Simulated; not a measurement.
# LaGaB in the AlB2 type: electron–phonon coupling and resistivity

Aim: how strongly do electrons couple to phonons in LaGaB in the AlB2 type, and what resistivity does that give?

Program: an electronic-structure code. Level of theory: DFT PBE, scalar-relativistic, plane waves, PAW; PAW set soft_1. Results are calculated unless marked as measured.

Most raw output is cut from this account.

The structure was built from a prototype and need not be the compound's stable phase.

### 1. The starting structure

The structure is hexagonal, space group P-6m2 (No. 187). Conventional cell: a = 4.119 Å, b = 4.119 Å, c = 4.325 Å, α = 90.00°, β = 90.00°, γ = 120.00°. Nearest to La lie 6 B at 3.21 Å and 6 Ga at 3.21 Å. Nearest to B lie 3 Ga at 2.38 Å and 6 La at 3.21 Å. Nearest to Ga lie 3 B at 2.38 Å and 6 La at 3.21 Å. Farther neighbours are not listed.

### 2. Rough relaxation

The start is far from rest, so a relaxation with loose thresholds does the first part.

File input.yaml:

```yaml
crystal:
  lattice:
    - [4.11948, 0.0, 0.0]
    - [-2.05974, 3.56758, 0.0]
    - [0.0, 0.0, 4.32546]
  atoms:
    - { symbol: La, position: [0.0, 0.0, 0.0] }
    - { symbol: B, position: [0.33333333, 0.66666667, 0.5] }
    - { symbol: Ga, position: [0.66666667, 0.33333333, 0.5] }
kpoints:
  mp_grid: { grid: [6, 6, 6] }
hamiltonian:
  xc: pbe
  pseudopotentials: { kind: paw, paw: { folder: soft_1 } }
scf:
  occupations: { method: gaussian, width: 0.1 }
output:
  forces: true
  stress: true
  eigenvalues: true
relax:
  adjacent_minimum: "off"
  f_tol: 0.05
  max_steps: 80
  cell: { stress_tol: 0.5 }
```

Started as:

```console
$ dft run input.yaml --threads 4 --pin off --max-ram 12288MiB --backend cpu --events-out ev --progress --plain --runs-dir out
```

It took 5.3 s on 4 threads of Arm Neoverse V2, shared host; peak memory 0.41 GiB; 19 s of CPU time.

The steps of the relaxation:

```csv
step,energy less that of the first step (eV),largest force component (eV/Å),pressure (GPa),volume (Å³)
1,0.0000,0.0000,-8.17,63.57
2,-0.2789,0.0000,-0.78,57.25
3,-0.3142,0.0000,0.14,56.59
4,-0.3195,0.0000,-0.06,56.72
5*,-0.3185,0.0000,-0.08,56.72
```

Relaxation steps marked * repeat the geometry before them on a plane-wave basis chosen anew for their cell, so energy and pressure can jump there.

The run keeps the 12 symmetry operations that it works with, so distortions that break them were not tested.

```csv
"conventional cell, symmetrised",before,after,change
a (Å),4.119,3.836,-6.9 %
b (Å),4.119,3.836,-6.9 %
c (Å),4.325,4.450,+2.9 %
volume (Å³/atom),21.19,18.91,-10.8 %
```

The relaxed structure:

```xyz
3
Lattice="3.8365 0.0000 0.0000 -1.9182 3.3225 0.0000 0.0000 0.0000 4.4500" Properties=species:S:1:pos:R:3 pbc="T T T"
La    0.0000    0.0000    0.0000
B     0.0000    2.2150    2.2250
Ga    1.9182    1.1075    2.2250
```

This step gave:

- pressure: -0.07648 GPa
- volume per atom: 18.91 Å³/atom
- metallic on mesh: yes
- gap on the k-mesh: 0 eV

The largest force is now zero by symmetry and the largest stress component 0.14 GPa.

### 3. Relaxing cell and atoms

Lattice constant and positions set the bands and the force constants, so the cell is relaxed first.

input.yaml, the sections that differ from step 2:

```yaml
crystal:
  lattice:
    - [3.8364506301, 0.0, 0.0]
    - [-1.918225315, 3.322463706, 0.0]
    - [0.0, 0.0, 4.4500314086]
  atoms:
    - { symbol: La, position: [0.0, 0.0, 0.0] }
    - { symbol: B, position: [0.3333333333, 0.6666666667, 0.5] }
    - { symbol: Ga, position: [0.6666666667, 0.3333333333, 0.5] }
kpoints:
  mp_grid: { grid: [9, 9, 8] }
relax:
  adjacent_minimum: "off"
  f_tol: 0.005
  max_steps: 80
  cell: { stress_tol: 0.05 }
# hamiltonian, scf, output: as in step 2
```

Wall time 11 s (4 threads); peak memory 0.45 GiB; 40 s of CPU time.

Step by step:

```csv
step,energy less that of the first step (eV),largest force component (eV/Å),pressure (GPa),volume (Å³)
1,0.0000,0.0000,0.15,56.72
2,-0.0006,0.0000,0.31,56.61
3,-0.0008,0.0000,0.04,56.78
4,-0.0008,0.0000,0.04,56.78
5,-0.0008,0.0000,0.00,56.81
6,-0.0008,0.0000,0.00,56.81
```

The log counts 2 steps on a newly chosen plane-wave basis, not all of them marked here; energy and pressure can jump at such steps.

```csv
"conventional cell, symmetrised",before,after,change
a (Å),3.836,3.848,+0.3 %
b (Å),3.836,3.848,+0.3 %
c (Å),4.450,4.431,-0.4 %
volume (Å³/atom),18.91,18.94,+0.2 %
```

Final coordinates:

```xyz
3
Lattice="3.8475 0.0000 0.0000 -1.9238 3.3321 0.0000 0.0000 0.0000 4.4314" Properties=species:S:1:pos:R:3 pbc="T T T"
La    0.0000    0.0000    0.0000
B     0.0000    2.2214    2.2157
Ga    1.9238    1.1107    2.2157
```

Numbers from this step:

```
pressure        : 0.001686 GPa
volume per atom : 18.94 Å³/atom
```

The largest force is now zero by symmetry and the largest stress component 0.0028 GPa.

### 4. Relaxing tightly for phonons

No force is left; the cell is relaxed once more with another smearing and tight thresholds.

input.yaml, the sections that differ from step 3:

```yaml
crystal:
  lattice:
    - [3.8475339945, 0.0, 0.0]
    - [-1.9237669972, 3.3320621812, 0.0]
    - [0.0, 0.0, 4.4313967315]
  atoms:
    - { symbol: La, position: [0.0, 0.0, 0.0] }
    - { symbol: B, position: [0.3333333333, 0.6666666667, 0.5] }
    - { symbol: Ga, position: [0.6666666667, 0.3333333333, 0.5] }
kpoints:
  mp_grid: { grid: [9, 9, 6] }
scf:
  occupations: { method: methfessel_paxton, width: 0.2 }
relax:
  adjacent_minimum: "off"
  f_tol: 0.001
  max_steps: 60
  cell: { stress_tol: 0.01 }
# hamiltonian, output: as in step 3
```

The job ended after 6.9 s (4 threads; peak memory 0.43 GiB; 26 s of CPU time).

Relaxation path:

```csv
step,energy less that of the first step (eV),largest force component (eV/Å),pressure (GPa),volume (Å³)
1,0.0000,0.0000,-0.02,56.81
2,0.0000,0.0000,-0.13,56.88
3,-0.0001,0.0000,-0.02,56.81
4,-0.0001,0.0000,0.00,56.80
5,-0.0001,0.0000,0.00,56.80
```

The log counts 1 steps on a newly chosen plane-wave basis, not all of them marked here; energy and pressure can jump at such steps.

```csv
"conventional cell, symmetrised",before,after,change
a (Å),3.848,3.844,-0.1 %
b (Å),3.848,3.844,-0.1 %
c (Å),4.431,4.438,+0.2 %
volume (Å³/atom),18.94,18.93,-0.0 %
```

Final coordinates:

```xyz
3
Lattice="3.8443 0.0000 0.0000 -1.9222 3.3293 0.0000 0.0000 0.0000 4.4381" Properties=species:S:1:pos:R:3 pbc="T T T"
La    0.0000    0.0000    0.0000
B     0.0000    2.2195    2.2191
Ga    1.9222    1.1098    2.2191
```

This step gave:

```
pressure        : -6.24e-4 GPa
volume per atom : 18.93 Å³/atom
```

The largest force is now zero by symmetry and the largest stress component 0.0011 GPa, small enough for phonons.

### 5. Phonons: q 2×2×2, k 6×6×4

Couplings are defined for a stable lattice alone, so phonons come first.

File input.yaml:

```yaml
crystal:
  lattice:
    - [3.8443095455, 0.0, 0.0]
    - [-1.9221547727, 3.3292697264, 0.0]
    - [0.0, 0.0, 4.4381497658]
  atoms:
    - { symbol: La, position: [0.0, 0.0, 0.0] }
    - { symbol: B, position: [0.3333333333, 0.6666666667, 0.5] }
    - { symbol: Ga, position: [0.6666666667, 0.3333333333, 0.5] }
kpoints:
  mp_grid: { grid: [6, 6, 4] }
hamiltonian:
  xc: pbe
  pseudopotentials: { kind: paw, paw: { folder: soft_1 } }
scf:
  occupations: { method: methfessel_paxton, width: 0.2 }
output:
  eigenvalues: true
phonons:
  method: dfpt
  qmesh: [2, 2, 2]
  temperatures: { t_max: 1000, t_step: 50 }
  qpath:
    path:
      - [[0.0, 0.0, 0.0], [0.5, 0.0, 0.0], [0.33333333, 0.33333333, 0.0], [0.0, 0.0, 0.0], [0.0, 0.0, 0.5], [0.5, 0.0, 0.5], [0.33333333, 0.33333333, 0.5], [0.0, 0.0, 0.5]]
      - [[0.5, 0.0, 0.5], [0.5, 0.0, 0.0]]
      - [[0.33333333, 0.33333333, 0.5], [0.33333333, 0.33333333, 0.0]]
    npoints: 10
```

Elapsed: 32 s, on 4 threads; peak memory 0.53 GiB.

Numbers from this step:

| Property | Result |
| --- | --- |
| zero point energy | 0.1179 eV/cell |
| share of imaginary modes in the plain interpolation between solved wavevectors | 0 |
| highest frequency, solved or plainly interpolated | 480.1 cm⁻¹ |
| Debye temperature (second moment) | 467 K |

Solved on the 2×2×2 mesh alone; all other wavevectors are interpolated. The phonon branches at the labelled points (cm⁻¹):

```csv
point,branch 1,branch 2,branch 3,branch 4,branch 5,branch 6,branch 7,branch 8,branch 9
Γ,0,0,0,155,155,159,235,422,422
halfway,56,74,93,161,164,176,229,433,451
M,73,106,112,162,170,204,226,445,480
halfway,79,110,112,160,176,206,226,452,476
K,84,112,115,157,181,209,227,464,469
halfway,64,82,99,164,165,181,228,438,456
Γ,0,0,0,155,155,159,235,422,422
halfway,63,63,84,145,145,165,200,419,419
A,108,108,120,120,127,135,183,416,416
halfway,91,100,108,139,152,182,201,433,444
L,58,91,108,146,155,215,236,450,471
halfway,64,83,114,156,173,211,227,455,470
H,67,78,118,170,197,199,216,461,469
halfway,86,94,110,152,156,187,204,438,450
A,108,108,120,120,127,135,183,416,416
jump to L,58,91,108,146,155,215,236,450,471
halfway,82,90,112,155,164,210,226,447,476
M,73,106,112,162,170,204,226,445,480
jump to H,67,78,118,170,197,199,216,461,469
halfway,90,96,101,165,191,203,222,462,469
K,84,112,115,157,181,209,227,464,469
```

Lowest modes at the softest wavevector of the mesh. Modes at q = (0.000, 0.500, 0.500), with each element's share of the kinetic energy:

```csv
mode,frequency (cm⁻¹),La %,B %,Ga %
1,58.1,36,8,56
2,91.2,84,0,16
3,107.8,100,0,0
4,145.8,60,19,20
5,155.0,0,6,94
6,215.0,16,0,84
```

Displacements in mode 1 (58.1 cm⁻¹), the largest set to 1, in the home cell:
```
La1  0.00 -0.57  0.00
B2   0.00  0.00 -0.99
Ga3  0.00  0.00 -1.00
```

Displacements in mode 2 (91.2 cm⁻¹), the largest set to 1, in the home cell:
```
La1  0.00  0.00  1.00
B2   0.00 -0.01  0.00
Ga3  0.00  0.61  0.00
```

Among the solved wavevectors the lowest mode, translations apart, is 58.1 cm⁻¹, so these are real on this k mesh.

### 6. Electron–phonon run: q 2×2×2, k 6×6×4, scattering 8×8×8

A first run on coarse meshes.

Changes to input.yaml since step 5:

```diff
@@ -28 +28,6 @@
     npoints: 10
+  electrical_resistivity:
+    mesh: [8, 8, 8]
+    temperatures: [20.0, 50.0, 77.0, 100.0, 150.0, 200.0, 300.0, 400.0, 600.0, 800.0]
+  superconductivity: { mesh: [8, 8, 8], eliashberg_equations: false }
+  electron_occupations: "off"
```

The job ended after 52 s (4 threads; peak memory 0.72 GiB).

This step gave:

- resistivity at 300 K: 58.93 μΩ cm, mean of the axes
- coupling constant λ: 0.9678
- density of states at the Fermi level: 1.182 states/eV a spin and cell
- log mean phonon energy ħω_log: 15.77 meV
- transport coupling constant λ_tr: 0.9694, 0.9694, 1.001 (xx, yy, zz)
- Drude plasma energy: 4.326, 4.326, 4.209 eV (xx, yy, zz)
- resistivity times mean free path: 11.77, 11.77, 12.1 × 10⁻¹⁶ Ω m² (xx, yy, zz)
- second-moment phonon energy ħω₂: 23.10 meV

Resistivity, by row:

```csv
T (K),ρ_xx (μΩ cm),ρ_yy,ρ_zz,"ρ by Ziman's lowest order, mean","ρ by relaxation times, mean",within 2 % of the coarser mesh
20,0.1008,0.1008,0.1398,0.2491,0.1178,no
50,3.164,3.164,3.711,4.166,3.351,no
77,8.281,8.281,9.297,9.643,8.59,no
100,13.2,13.2,14.71,14.77,13.64,no
150,24.26,24.26,27.01,26.26,25.05,no
200,35.26,35.26,39.42,37.78,36.45,no
300,56.45,56.45,63.91,60.38,58.59,no
400,76.52,76.52,87.89,82.37,79.79,no
600,113.9,113.9,134.9,125.2,119.9,no
800,148.2,148.2,181.7,167.2,157.6,no
```

Some states were left unconverged by the eigensolver. By its own test the run is not converged in the mesh. λ = 0.968 and 58.9 μΩ cm at 300 K. The run's own test puts 137 % between its two finest meshes on the component of the resistivity at 300 K that moves most, so it is not converged. By the run's own test λ moves by 13 % between its two finest scattering meshes.

### 7. Electron–phonon run: q 3×3×2, k 6×6×6, scattering 12×12×8

The next rung changes the q mesh, which sets the reach of the force constants and couplings; the k mesh of the density and its response; the scattering mesh, which samples the Fermi surface; the phonon self-energy between the q points, now taken in.

Changes to input.yaml since step 6:

```diff
@@ -10,3 +10,3 @@
 kpoints:
-  mp_grid: { grid: [6, 6, 4] }
+  mp_grid: { grid: [6, 6, 6] }
 hamiltonian:
@@ -20,3 +20,3 @@
   method: dfpt
-  qmesh: [2, 2, 2]
+  qmesh: [3, 3, 2]
   temperatures: { t_max: 1000, t_step: 50 }
@@ -29,5 +29,4 @@
   electrical_resistivity:
-    mesh: [8, 8, 8]
+    mesh: [12, 12, 8]
     temperatures: [20.0, 50.0, 77.0, 100.0, 150.0, 200.0, 300.0, 400.0, 600.0, 800.0]
-  superconductivity: { mesh: [8, 8, 8], eliashberg_equations: false }
-  electron_occupations: "off"
+  superconductivity: { mesh: [12, 12, 8] }
```

Run time: 4.2 min. Hardware: 4 threads; peak memory 3.1 GiB; 16 min of CPU time.

This step gave:

```yaml
zero_point_energy: 0.1150 eV/cell
highest_frequency_solved_or_plainly_interpolated: 474.3 cm⁻¹
debye_temperature_second_moment: 458 K
resistivity_at_300_k: 63.66 μΩ cm, mean of the axes
coupling_constant_lambda: 0.9824
density_of_states_at_the_fermi_level: 1.065 states/eV a spin and cell
log_mean_phonon_energy_omega_log: 14.86 meV
transport_coupling_constant_lambda_tr: 1.012, 1.012, 1.013 (xx, yy, zz)
drude_plasma_energy: 4.442, 4.442, 4.002 eV (xx, yy, zz)
resistivity_times_mean_free_path: 11.55, 11.55, 14.09 × 10⁻¹⁶ Ω m² (xx, yy, zz)
second_moment_phonon_energy_omega: 21.52 meV
```

The Eliashberg function α²F has structure finer than the step of the table below, so its rows give means over 2.5 meV, whole bins alone (the curve runs from 0.234 to 59.6 meV). Peaks (meV: height): α²F 8.65: 0.723, 9.58: 0.850, 12.85: 0.704, 18.93: 0.605, 25.48: 1.23, 53.99: 1.19, 58.66: 0.542; α²F tr 8.65: 0.706, 9.58: 0.770, 10.98: 0.538, 12.39: 0.752, 18.93: 0.691, 25.48: 1.24, 53.99: 1.38.

The Eliashberg function α²F by phonon energy; means over each step:

```csv
phonon energy (meV),α²F,α²F tr
2.5,2.8e-4,9.6e-5
5.0,0.00504,0.00389
7.5,0.203,0.202
10.0,0.514,0.500
12.5,0.451,0.457
15.0,0.0247,0.0252
17.5,0.221,0.250
20.0,0.253,0.302
22.5,0.224,0.266
25.0,0.744,0.765
27.5,0.0175,0.0190
30.0,0,0
32.5,0,0
35.0,0,0
37.5,0,0
40.0,0,0
42.5,0,0
45.0,0,0
47.5,0,0
50.0,0,0
52.5,0.125,0.135
55.0,0.330,0.363
57.5,0.224,0.226
```

The run reports squared frequencies that differ by up to 30 % between the solve mesh and the fine mesh. By its own test the run is not converged in the mesh. λ = 0.982 and 63.7 μΩ cm at 300 K, against 0.968 and 58.9 in the run with q 2×2×2, k 6×6×4, scattering 8×8×8 (+1.5 % and +8.0 %). The run's own test puts 199 % between its two finest meshes on the component of the resistivity at 300 K that moves most, more than that change. By the run's own test λ moves by 12 % between its two finest scattering meshes.

### 8. Electron–phonon run: scattering mesh 18×18×12

The next rung changes the scattering mesh, which samples the Fermi surface.

Changes to input.yaml since step 7:

```diff
@@ -29,4 +29,4 @@
   electrical_resistivity:
-    mesh: [12, 12, 8]
+    mesh: [18, 18, 12]
     temperatures: [20.0, 50.0, 77.0, 100.0, 150.0, 200.0, 300.0, 400.0, 600.0, 800.0]
-  superconductivity: { mesh: [12, 12, 8] }
+  superconductivity: { mesh: [18, 18, 12] }
```

Run time: 4.9 min. Hardware: 4 threads; peak memory 3.1 GiB; 19 min of CPU time.

Numbers from this step:

```yaml
resistivity_at_300_k: 63.44 μΩ cm, mean of the axes
coupling_constant_lambda: 0.9869
density_of_states_at_the_fermi_level: 1.064 states/eV a spin and cell
log_mean_phonon_energy_omega_log: 14.9 meV
transport_coupling_constant_lambda_tr: 1.006, 1.006, 1.05 (xx, yy, zz)
drude_plasma_energy: 4.409, 4.409, 4.117 eV (xx, yy, zz)
resistivity_times_mean_free_path: 11.5, 11.5, 13.49 × 10⁻¹⁶ Ω m² (xx, yy, zz)
second_moment_phonon_energy_omega: 21.49 meV
```

The run reports squared frequencies that differ by up to 30 % between the solve mesh and the fine mesh. By its own test the run is not converged in the mesh. λ = 0.987 and 63.4 μΩ cm at 300 K, against 0.982 and 63.7 in the run with q 3×3×2, k 6×6×6, scattering 12×12×8 (+0.5 % and -0.3 %).

(Part 1 of 2 ends here.)

[Logs are printed without paths, hosts, clocks, repeated set-up lines and the standing remarks that a program may print on its own settings, such as how far it seeks lower states.]

[Hosts, paths, dates, database ids (printed as entryN), source tags and the programs' standing remarks are cut or masked in the printed files.]
